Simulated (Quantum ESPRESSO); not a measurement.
# ZnH2 (invented, CdI2 type): band edges, effective masses and transport

Aim: where do the bands of ZnH2 (invented, CdI2 type) have their extrema, how heavy are electrons and holes, and what Seebeck coefficient follows?

Main program and level: Quantum ESPRESSO 7.5; DFT PBEsol, scalar-relativistic, plane waves, GBRV ultrasoft pseudopotentials.

### 1. Starting point

It takes space group P-3m1 (No. 164, trigonal). Conventional cell: a = 3.026 Å, b = 3.026 Å, c = 5.371 Å, α = 90.00°, β = 90.00°, γ = 120.00°. Nearest to Zn lie 6 H at 2.14 Å. Nearest to H lie 3 Zn at 2.14 Å. Farther neighbours are not listed.

As a file:

```cif
data_structure
_symmetry_space_group_name_H-M 'P 1'
_symmetry_Int_Tables_number 1
_cell_length_a 3.0264
_cell_length_b 3.0264
_cell_length_c 5.3711
_cell_angle_alpha 90.000
_cell_angle_beta 90.000
_cell_angle_gamma 120.000
_cell_volume 42.60
loop_
_atom_site_label
_atom_site_type_symbol
_atom_site_fract_x
_atom_site_fract_y
_atom_site_fract_z
_atom_site_occupancy
Zn1 Zn 0.00000 0.00000 0.00000 1
H2 H 0.33333 0.66667 0.23003 1
H3 H 0.66667 0.33333 0.76997 1
```

### 2. A first look on a coarse mesh

A cheap first run: it tells metal from semiconductor and sets the mesh and the occupations of what follows.

The input, probe.in:

```
 &control
    calculation='scf',
    prefix='x',
    outdir='./tmp',
    pseudo_dir='./pseudo',
    tprnfor=.true.,
    tstress=.true.,
    verbosity='high',
 /
 &system
    ibrav=0,
    nat=3,
    ntyp=2,
    ecutwfc=45.0,
    ecutrho=270.0,
    occupations='smearing',
    smearing='gaussian',
    degauss=0.01,
 /
 &electrons
    conv_thr=1.0d-07,
    mixing_beta=0.7,
    electron_maxstep=100,
 /
ATOMIC_SPECIES
 Zn     65.3800  Zn.upf
 H       1.0080  H.upf
CELL_PARAMETERS angstrom
     3.026417123    0.000000000    0.000000000
    -1.513208562    2.620954111    0.000000000
     0.000000000    0.000000000    5.371060000
ATOMIC_POSITIONS crystal
 Zn     0.000000000   0.000000000   0.000000000
 H      0.333333333   0.666666667   0.230035000
 H      0.666666667   0.333333333   0.769965000
K_POINTS automatic
 6 6 4 0 0 0
```

Started as:

```bash
OMP_NUM_THREADS=1 mpirun -n 4 pw.x -nk 4 -in probe.in > probe.out
```

Log:

```text
Program PWSCF v.7.5

     This program is part of the open-source Quantum ESPRESSO suite
     for quantum simulation of materials; please cite
         "P. Giannozzi et al., J. Phys.:Condens. Matter 21 395502 (2009);
         "P. Giannozzi et al., J. Phys.:Condens. Matter 29 465901 (2017);
         "P. Giannozzi et al., J. Chem. Phys. 152 154105 (2020);
     in publications or presentations arising from this work. More details at

     Message from routine setup:
     using ibrav=0 with symmetry is DISCOURAGED, use correct ibrav instead

     G-vector sticks info
     --------------------
     sticks:   dense  smooth     PW     G-vecs:    dense   smooth      PW
     Sum         595     409    121                21443    11695    2029

     Using Slab Decomposition

     bravais-lattice index     =            0
     lattice parameter (alat)  =       5.7191  a.u.
     unit-cell volume          =     287.5046 (a.u.)^3
     number of atoms/cell      =            3
     number of atomic types    =            2
     number of electrons       =        22.00
     number of Kohn-Sham states=           15
     kinetic-energy cutoff     =      45.0000  Ry
     charge density cutoff     =     270.0000  Ry
     scf convergence threshold =      1.0E-07
     mixing beta               =       0.7000
     number of iterations used =            8  plain     mixing
     Exchange-correlation= SLA  PW   PSX  PSC
                           (   1   4  10   8   0   0   0)

     celldm(1)=   5.719100  celldm(2)=   0.000000  celldm(3)=   0.000000
     celldm(4)=   0.000000  celldm(5)=   0.000000  celldm(6)=   0.000000

     crystal axes: (cart. coord. in units of alat)
               a(1) = (   1.000000   0.000000   0.000000 )
               a(2) = (  -0.500000   0.866025   0.000000 )
               a(3) = (   0.000000   0.000000   1.774726 )

     reciprocal axes: (cart. coord. in units 2 pi/alat)
               b(1) = (  1.000000  0.577350 -0.000000 )
               b(2) = (  0.000000  1.154701  0.000000 )
               b(3) = (  0.000000 -0.000000  0.563467 )

     PseudoPot. # 1 for Zn read from file:
     ./pseudo/Zn.upf
     Pseudo is Ultrasoft, Zval = 20.0
     Using radial grid of  943 points,  6 beta functions with:
                l(1) =   0
                l(2) =   0
                l(3) =   1
                l(4) =   1
                l(5) =   2
                l(6) =   2
     Q(r) pseudized with  8 coefficients,  rinner =    1.100   1.100   1.100
                                                       1.100   1.100

     PseudoPot. # 2 for H  read from file:
     ./pseudo/H.upf
     Pseudo is Ultrasoft, Zval =  1.0
     Using radial grid of  615 points,  2 beta functions with:
                l(1) =   0
                l(2) =   0
     Q(r) pseudized with  8 coefficients,  rinner =    0.700

     atomic species   valence    mass     pseudopotential
     Zn               20.00    65.38000     Zn( 1.00)
     H                 1.00     1.00800     H ( 1.00)

     12 Sym. Ops., with inversion, found

                                    s                        frac. trans.

      isym =  1     identity

 cryst.   s( 1) = (     1          0          0      )
                  (     0          1          0      )
                  (     0          0          1      )

 cart.    s( 1) = (  1.0000000 -0.0000000  0.0000000 )
                  (  0.0000000  1.0000000  0.0000000 )
                  (  0.0000000  0.0000000  1.0000000 )

      isym =  2     180 deg rotation - cart. axis [1,0,0]

 cryst.   s( 2) = (     1          0          0      )
                  (    -1         -1          0      )
                  (     0          0         -1      )

 cart.    s( 2) = (  1.0000000  0.0000000  0.0000000 )
                  (  0.0000000 -1.0000000  0.0000000 )
                  (  0.0000000  0.0000000 -1.0000000 )

      isym =  3     120 deg rotation - cryst. axis [0,0,1]

 cryst.   s( 3) = (     0          1          0      )
                  (    -1         -1          0      )
                  (     0          0          1      )

 cart.    s( 3) = ( -0.5000000 -0.8660254  0.0000000 )
                  (  0.8660254 -0.5000000  0.0000000 )
                  (  0.0000000  0.0000000  1.0000000 )

      isym =  4     120 deg rotation - cryst. axis [0,0,-1]

 cryst.   s( 4) = (    -1         -1          0      )
                  (     1          0          0      )
                  (     0          0          1      )

 cart.    s( 4) = ( -0.5000000  0.8660254  0.0000000 )
                  ( -0.8660254 -0.5000000  0.0000000 )
                  (  0.0000000  0.0000000  1.0000000 )

      isym =  5     180 deg rotation - cryst. axis [0,1,0]

 cryst.   s( 5) = (    -1         -1          0      )
[...]
cart.    s( 5) = ( -0.5000000 -0.8660254  0.0000000 )
[...]
isym =  6     180 deg rotation - cryst. axis [1,1,0]

 cryst.   s( 6) = (     0          1          0      )
[...]
cart.    s( 6) = ( -0.5000000  0.8660254  0.0000000 )
[...]
isym =  7     inversion

 cryst.   s( 7) = (    -1          0          0      )
[...]
cart.    s( 7) = ( -1.0000000  0.0000000  0.0000000 )
[...]
isym =  8     inv. 180 deg rotation - cart. axis [1,0,0]

 cryst.   s( 8) = (    -1          0          0      )
[...]
cart.    s( 8) = ( -1.0000000 -0.0000000  0.0000000 )
[...]
isym =  9     inv. 120 deg rotation - cryst. axis [0,0,1]

 cryst.   s( 9) = (     0         -1          0      )
[...]
cart.    s( 9) = (  0.5000000  0.8660254  0.0000000 )
[...]
isym = 10     inv. 120 deg rotation - cryst. axis [0,0,-1]

 cryst.   s(10) = (     1          1          0      )
[...]
cart.    s(10) = (  0.5000000 -0.8660254  0.0000000 )
[...]
isym = 11     inv. 180 deg rotation - cryst. axis [0,1,0]

 cryst.   s(11) = (     1          1          0      )
                  (     0         -1          0      )
                  (     0          0          1      )

 cart.    s(11) = (  0.5000000  0.8660254  0.0000000 )
                  (  0.8660254 -0.5000000  0.0000000 )
                  (  0.0000000  0.0000000  1.0000000 )

      isym = 12     inv. 180 deg rotation - cryst. axis [1,1,0]

 cryst.   s(12) = (     0         -1          0      )
                  (    -1          0          0      )
                  (     0          0          1      )

[...]
k = 0.0000-0.5774-0.2817 (  1476 PWs)   bands (ev):

[...]
occupation numbers
[...]
k = 0.1667 0.2887 0.0000 (  1470 PWs)   bands (ev):

[...]
occupation numbers
[...]
k = 0.1667 0.2887 0.1409 (  1465 PWs)   bands (ev):

[...]
occupation numbers
[...]
k = 0.1667 0.2887-0.2817 (  1456 PWs)   bands (ev):

[...]
occupation numbers
[...]
k = 0.1667 0.4811 0.0000 (  1457 PWs)   bands (ev):

[...]
occupation numbers
[...]
k = 0.1667 0.4811 0.1409 (  1474 PWs)   bands (ev):

[...]
occupation numbers
[...]
k = 0.1667 0.4811-0.2817 (  1474 PWs)   bands (ev):

[...]
occupation numbers
[...]
k = 0.3333 0.5774 0.0000 (  1452 PWs)   bands (ev):

[...]
occupation numbers
[...]
k = 0.3333 0.5774 0.1409 (  1479 PWs)   bands (ev):

[...]
occupation numbers
[...]
k = 0.3333 0.5774-0.2817 (  1506 PWs)   bands (ev):

  -123.0971 -77.4331 -77.4252 -77.4252  -4.6042  -4.6042  -4.3744  -4.3744
    -4.2243   0.7722   0.7722   3.1064   6.7611   6.7611   7.4520

     occupation numbers
     1.0000   1.0000   1.0000   1.0000   1.0000   1.0000   1.0000   1.0000
     1.0000   1.0000   1.0000   0.0000   0.0000   0.0000   0.0000

          k = 0.0000 0.1925-0.1409 (  1453 PWs)   bands (ev):

  -123.0973 -77.4332 -77.4226 -77.4217  -5.2118  -4.5047  -4.3452  -4.3418
    -4.2302  -4.2121  -0.7815   6.2525   9.9035  11.7269  13.6973

     occupation numbers
     1.0000   1.0000   1.0000   1.0000   1.0000   1.0000   1.0000   1.0000
     1.0000   1.0000   1.0000   0.0000   0.0000   0.0000   0.0000

          k = 0.0000 0.3849-0.1409 (  1460 PWs)   bands (ev):

  -123.0972 -77.4330 -77.4252 -77.4224  -4.8625  -4.5342  -4.2829  -4.2466
    -4.1505  -3.1222   0.6916   5.4003   6.7869   9.8352  11.9337

     occupation numbers
     1.0000   1.0000   1.0000   1.0000   1.0000   1.0000   1.0000   1.0000
     1.0000   1.0000   1.0000   0.0000   0.0000   0.0000   0.0000

          k =-0.1667 0.4811-0.1409 (  1474 PWs)   bands (ev):

  -123.0971 -77.4330 -77.4259 -77.4234  -4.8058  -4.5192  -4.3660  -4.2693
    -4.1768  -1.4294   1.2160   4.2466   6.1080   8.5466   9.8663

     occupation numbers
     1.0000   1.0000   1.0000   1.0000   1.0000   1.0000   1.0000   1.0000
     1.0000   1.0000   1.0000   0.0000   0.0000   0.0000   0.0000

     the Fermi energy is     1.9528 ev

!    total energy              =    -463.42407199 Ry
     estimated scf accuracy    <       0.00000006 Ry
     smearing contrib. (-TS)   =      -0.00000000 Ry
     internal energy E=F+TS    =    -463.42407199 Ry

     The total energy is F=E-TS. E is the sum of the following terms:
     one-electron contribution =    -542.55046544 Ry
     hartree contribution      =     271.50686885 Ry
     xc contribution           =     -42.85692883 Ry
     ewald contribution        =    -149.52354657 Ry

     convergence has been achieved in   6 iterations

     Forces acting on atoms (cartesian axes, Ry/au):

     atom    1 type  1   force =     0.00000000    0.00000000    0.00000000
     atom    2 type  2   force =     0.00000000   -0.00000000   -0.04660703
     atom    3 type  2   force =     0.00000000    0.00000000    0.04660703
     The non-local contrib.  to forces
     atom    1 type  1   force =     0.00000000    0.00000000    0.00000000
     atom    2 type  2   force =     0.00000000    0.00000000   -0.02894620
     atom    3 type  2   force =     0.00000000   -0.00000000    0.02894620
     The ionic contribution  to forces
     atom    1 type  1   force =    -0.00000000   -0.00000000   -0.00000000
     atom    2 type  2   force =     0.00000000   -0.00000000    3.67896314
     atom    3 type  2   force =    -0.00000000    0.00000000   -3.67896314
     The local contribution  to forces
     atom    1 type  1   force =     0.00000000    0.00000000    0.00000000
     atom    2 type  2   force =     0.00000000   -0.00000000   -3.69662585
     atom    3 type  2   force =    -0.00000000    0.00000000    3.69662585
     The core correction contribution to forces
     atom    1 type  1   force =     0.00000000    0.00000000    0.00000000
     atom    2 type  2   force =     0.00000000    0.00000000    0.00000000
     atom    3 type  2   force =     0.00000000    0.00000000    0.00000000
     The Hubbard contrib.    to forces
     atom    1 type  1   force =     0.00000000    0.00000000    0.00000000
     atom    2 type  2   force =     0.00000000    0.00000000    0.00000000
     atom    3 type  2   force =     0.00000000    0.00000000    0.00000000
     The SCF correction term to forces
     atom    1 type  1   force =    -0.00000000   -0.00000000   -0.00000000
     atom    2 type  2   force =    -0.00000000    0.00000000    0.00000188
     atom    3 type  2   force =     0.00000000   -0.00000000   -0.00000188

     Total force =     0.065912     Total SCF correction =     0.000003

     Computing stress (Cartesian axis) and pressure

          total   stress  (Ry/bohr**3)                   (kbar)     P=     -133.75
  -0.00094365  -0.00000000   0.00000000         -138.82       -0.00        0.00
  -0.00000000  -0.00094365   0.00000000           -0.00     -138.82        0.00
   0.00000000   0.00000000  -0.00084040            0.00        0.00     -123.63

     kinetic stress (kbar)  14191.90      0.00     -0.00
                                0.00  14191.90     -0.00
                               -0.00     -0.00  14282.83

     local   stress (kbar) -76348.07      0.00     -0.00
                                0.00 -76348.07      0.00
                               -0.00      0.00  73141.99

     nonloc. stress (kbar)  -1639.26     -0.00      0.00
                               -0.00  -1639.26      0.00
                                0.00      0.00  -1653.99

     hartree stress (kbar)  69517.72     -0.00     -0.00
                               -0.00  69517.72     -0.00
                               -0.00     -0.00   -115.79

     exc-cor stress (kbar)  -6996.45     -0.00     -0.00
                               -0.00  -6996.45     -0.00
                               -0.00     -0.00  -7002.51

     corecor stress (kbar)      0.00      0.00      0.00
                                0.00      0.00      0.00
                                0.00      0.00      0.00

     ewald   stress (kbar)   1135.35     -0.00      0.00
                               -0.00   1135.35     -0.00
                                0.00     -0.00 -78776.15

     hubbard stress (kbar)      0.00      0.00      0.00
                                0.00      0.00      0.00
                                0.00      0.00      0.00

     DFT-D   stress (kbar)      0.00      0.00      0.00
[...]
XDM     stress (kbar)      0.00      0.00      0.00
[...]
dft-nl  stress (kbar)      0.00      0.00      0.00
                                0.00      0.00      0.00
                                0.00      0.00      0.00

     TS-vdW  stress (kbar)      0.00      0.00      0.00
                                0.00      0.00      0.00
                                0.00      0.00      0.00

     MDB     stress (kbar)      0.00      0.00      0.00
                                0.00      0.00      0.00
                                0.00      0.00      0.00

     3D-RISM stress (kbar)      0.00      0.00      0.00
                                0.00      0.00      0.00
                                0.00      0.00      0.00

     Writing all to output data dir ./tmp/x.save/ :
     XML data file, charge density, pseudopotentials, collected wavefunctions

   JOB DONE.
```

Wall time 3.2 s (4 MPI ranks of Intel Xeon Platinum 8375C at 2.90GHz (Ice Lake), shared host); peak memory 0.08 GiB.

A gap read on the k-mesh alone can miss the band edges.

This step gave:

```yaml
free_energy: -6305.2057 eV
energy_per_atom: -2101.7352 eV
volume_per_atom: 14.20 Å³
pressure: -13.38 GPa
gap_on_the_ground_state_mesh: 1.666 eV
```

Force by atom:

| atom | x (eV/Å) | y (eV/Å) | z (eV/Å) | size |
| --- | --- | --- | --- | --- |
| Zn1 | 0.00 | 0.00 | 0.00 | 0.00 |
| H2 | 0.00 | 0.00 | -1.20 | 1.20 |
| H3 | 0.00 | 0.00 | 1.20 | 1.20 |

The cell starts stretched (-13.4 GPa), and the mesh shows a gap of 1.67 eV.

[end of part 1 of 6]

[Launcher and loader lines and one remark on files are left out of these logs.]

[Logs are printed without paths, hosts, clocks, repeated set-up lines and the standing remarks that a program may print on its own settings, such as how far it seeks lower states.]

[Hosts, paths, dates, database ids (printed as entryN), source tags and the programs' standing remarks are cut or masked in the printed files.]
